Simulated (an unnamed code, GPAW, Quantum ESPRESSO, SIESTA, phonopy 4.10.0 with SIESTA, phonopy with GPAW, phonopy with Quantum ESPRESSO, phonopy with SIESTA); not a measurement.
# Cs3HO (Pm-3m): frozen phonons in the unit cell, part 2 of 2

Aim: the zone-centre modes of Cs3HO (Pm-3m) from the forces on displaced atoms, in more than one program.

Quantum ESPRESSO 7.5; DFT LDA, scalar-relativistic, plane waves, JTH PAW pseudopotentials (first level; the others are named where they enter).

So far, highest optical zone-centre mode (no LO-TO term) (cm⁻¹): step 5 (force constants by phonopy, Quantum ESPRESSO LDA (own cell)) 109; step 7 (from forces to phonons, GPAW LDA) 105.

The structure was built from a prototype and need not be the compound's stable phase.

## (10) Forces on displaced atoms, SIESTA PBEsol TZP

Strictly confined atomic orbitals (TZP) keep the basis small; forces then carry an error of the basis and a ripple from the real-space grid.

This step: DFT PBEsol, numerical atomic orbitals (TZP), PseudoDojo norm-conserving pseudopotentials converted to PSML (SIESTA 5.4.2).

forces.py reads:

```python
import os
import numpy as np
from ase.io import read, write
from ase.units import Rydberg
from ase.calculators.siesta import Siesta
from ase.calculators.siesta.parameters import Species
from glob import glob

def calculator(label):
    return Siesta(label='siesta', directory=label, command='mpirun -n 2 siesta < PREFIX.fdf > PREFIX.out', xc='PBEsol', basis_set='TZP',
                  energy_shift=0.005 * Rydberg, mesh_cutoff=800 * Rydberg, spin='non-polarized', pseudo_path=os.path.abspath('pseudo'), symlink_pseudos=True,
                  species=[Species(symbol=e, basis_set='TZP', pseudopotential=e + '.psml') for e in ['H', 'O', 'Cs']],
                  fdf_arguments={'kgrid.MonkhorstPack': ['4 0 0 0.0', '0 4 0 0.0', '0 0 4 0.0'], 'SCF.DM.Tolerance': 1e-6, 'MaxSCFIterations': 200, 'SCF.MustConverge': True,
                                 'ElectronicTemperature': '0.01 eV', 'SCF.Mixer.Weight': 0.2, 'SCF.Mixer.History': 8, 'Diag.ParallelOverK': True,
                                 'Grid.CellSampling': ['0.5 0.5 0.0', '0.5 0.0 0.5', '0.0 0.5 0.5']})

forces = []
for name in sorted(glob('POSCAR-*')):
    atoms = read(name, format='vasp')
    atoms.calc = calculator(name.replace('POSCAR', 'disp'))
    forces.append(atoms.get_forces())
    print(name, 'energy', round(atoms.get_potential_energy(), 6), 'eV  largest force', round(float(abs(forces[-1]).max()), 5), 'eV/A', flush=True)
np.save('forces.npy', np.array(forces))
```

POSCAR reads:

```
H  O  Cs
 1.0000000000000000
     5.6052399000000026    0.0000000000000000    0.0000000000000000
     0.0000000000000000    5.6052399000000026    0.0000000000000000
     0.0000000000000000    0.0000000000000000    5.6052399000000026
 H   O   Cs 
   1   1   3
Direct
  0.0000000000000000  0.0000000000000000  0.0000000000000000
  0.5000000000000000  0.5000000000000000  0.5000000000000000
  0.5000000000000000  0.5000000000000000  0.0000000000000000
  0.5000000000000000  0.0000000000000000  0.5000000000000000
  0.0000000000000000  0.5000000000000000  0.5000000000000000
```

displace.py reads:

```python
import phonopy
from phonopy.interface.calculator import read_crystal_structure, write_supercells_with_displacements

cell, info = read_crystal_structure('POSCAR', interface_mode='vasp')
ph = phonopy.Phonopy(cell, supercell_matrix=[1, 1, 1], primitive_matrix='P')
ph.generate_displacements(distance=0.02)
write_supercells_with_displacements('vasp', ph.supercell, ph.supercells_with_displacements)
ph.save('phonopy_disp.yaml')
print(len(ph.supercells_with_displacements), 'displaced supercells of', len(ph.supercell), 'atoms')
```

Run with:

```console
> python displace.py
> python forces.py
```

Worked out from the results:

```
net force left over, by displaced cell : 3.00e-5, 8.30e-4, 2.00e-5 eV/Å
```

The largest force components lie between 0.0073 and 0.076 eV/Å.

## (11) From forces to phonons, SIESTA PBEsol TZP

phonons.py reads:

```python
import numpy as np
import phonopy

ph = phonopy.load('phonopy_disp.yaml', produce_fc=False, is_nac=False)
f = np.load('forces.npy')
ph.forces = f - f.mean(axis=1, keepdims=True)
ph.produce_force_constants()
ph.symmetrize_force_constants()
ph.run_qpoints([[0, 0, 0]])
print('THz', np.round(ph.qpoints.frequencies[0], 3))
ph.set_irreps([0, 0, 0], degeneracy_tolerance=0.05)
ph.show_irreps()
```

Run with:

```console
> python phonons.py
```

Worked out from the results:

```yaml
highest_optical_zone_centre_mode_no_lo_to_term: 264.1 cm⁻¹
lowest_optical_zone_centre_mode: -114.3 cm⁻¹
```

No LO-TO term; unit eigenvectors of the mass-weighted matrix. The modes at Γ (shares of kinetic energy by element, %) (negative means imaginary):

```
mode  frequency (cm⁻¹)  symmetry  H %  O %  Cs %
   1            -114.3       T1u   58    7    35
   2            -114.3       T1u   58    7    35
   3            -114.3       T1u   58    7    35
   4             -27.5       T2u    0    0   100
   5             -27.5       T2u    0    0   100
   6             -27.5       T2u    0    0   100
   7               0.0       T1u    0    4    96
   8               0.0       T1u    0    4    96
   9               0.0       T1u    0    4    96
  10             139.9       T1u   38    0    62
  11             139.9       T1u   38    0    62
  12             139.9       T1u   38    0    62
  13             264.1       T1u    4   89     7
  14             264.1       T1u    4   89     7
  15             264.1       T1u    4   89     7
```

Displacements in mode 1 (-114.3 cm⁻¹), the largest set to 1:
```
H1   1.00 -0.14  0.00
O2   0.08 -0.01  0.00
Cs3 -0.03  0.00  0.00
Cs4 -0.03 -0.01  0.00
Cs5  0.05  0.00  0.00
```

Displacements in mode 4 (-27.5 cm⁻¹), the largest set to 1:
```
H1   0.00  0.00  0.00
O2   0.00  0.00  0.00
Cs3 -1.00  0.34  0.00
Cs4  1.00  0.00  0.16
Cs5  0.00 -0.34 -0.16
```

The highest optical mode goes from 109 cm⁻¹ in the first level to 264 cm⁻¹ in the same cell, which was relaxed with LDA and not with PBEsol.

## (12) The two compared: Quantum ESPRESSO LDA JTH PAW 50 (own cell) and SIESTA PBEsol TZP

The SIESTA run has an energy shift of 0.005 Ry.

Worked out from the results:

```
root-mean-square difference : 122.5 cm⁻¹
largest difference          : 183.4 cm⁻¹
```

Optical modes, paired by symmetry label. Frequencies side by side, by row:

```csv
q (reciprocal lattice),mode,Quantum ESPRESSO LDA JTH PAW 50 (own cell) (cm⁻¹),SIESTA PBEsol TZP (cm⁻¹)
0 0 0,1,-162.2,-114.3
0 0 0,2,-162.2,-114.3
0 0 0,3,-162.2,-114.3
0 0 0,4,-43.5,139.9
0 0 0,5,-43.5,139.9
0 0 0,6,-43.5,139.9
0 0 0,7,-34.12,-27.48
0 0 0,8,-34.12,-27.48
0 0 0,9,-34.12,-27.48
0 0 0,13,109.1,264.1
0 0 0,14,109.1,264.1
0 0 0,15,109.1,264.1
```

The largest difference on the solved modes is 183.4 cm⁻¹, 113 % of the first level's largest frequency in size, on a mode that goes from 44i to 140 cm⁻¹.

## (13) All levels side by side

Results are set side by side.

Optical modes at the zone centre, no LO-TO term. Levels:

```csv
level,volume (Å³/atom),highest (cm⁻¹),median (cm⁻¹),lowest optical (cm⁻¹),imaginary modes
Quantum ESPRESSO LDA JTH PAW 50 (own cell),35.22,109.1,-38.8,-162.2,9
GPAW LDA 650,35.22,105,-40.7,-163.9,9
SIESTA PBEsol TZP,35.22,264.1,56.2,-114.3,6
```

The highest mode spans 105.0 to 264.1 cm⁻¹ over the rows.

## (14) Outcome

```yaml
space_group_after_relaxation: Pm-3m
highest_and_lowest_optical_mode_quantum_espresso_lda_jth_paw_50_own_cell: 109 and -162 cm⁻¹
highest_and_lowest_optical_mode_gpaw_lda_650: 105 and -164 cm⁻¹
highest_and_lowest_optical_mode_siesta_pbesol_tzp: 264 and -114 cm⁻¹
highest_optical_zone_centre_mode_no_lo_to_term_first_level: 109.1 cm⁻¹
```

With Quantum ESPRESSO LDA the optical modes of Cs3HO at the zone centre run from 162i to 109 cm⁻¹, so the structure is a saddle point at this level. Without the LO-TO term the highest polar mode is the transverse one. In the first level's cell, GPAW LDA 650 misses Quantum ESPRESSO LDA JTH PAW 50 by 1.8 %, and SIESTA PBEsol TZP, the farthest, misses it by 75 % of its largest frequency in size (root mean square). GPAW LDA 650 and SIESTA PBEsol TZP stand 77 % apart by the same measure. Imaginary modes count as negative numbers here; near zero a small change of the force constants moves a frequency far, so these shares overstate differences in soft modes and another measure could rank the levels otherwise. No phonons were obtained from SIESTA PBEsol DZP. Every level has imaginary modes at the zone centre, so this structure is a saddle point. No LO-TO term was added to the displaced-cell results, so polar modes near Γ lack their splitting. These are harmonic frequencies at zero temperature: anharmonic shifts and linewidths and thermal expansion are left out. Spin-orbit coupling is left out, which can matter for the heavy elements here. The unnamed code's run uses PAW files made for PBE under another functional. The structure is a hypothetical one, built on a prototype.

[Host names and launcher messages were left out of these logs when they were recorded.]

[Logs are printed without paths, hosts, clocks, repeated set-up lines and the standing remarks that a program may print on its own settings, such as how far it seeks lower states.]

[Hosts, paths, dates, database ids (printed as entryN), source tags and the programs' standing remarks are cut or masked in the printed files.]
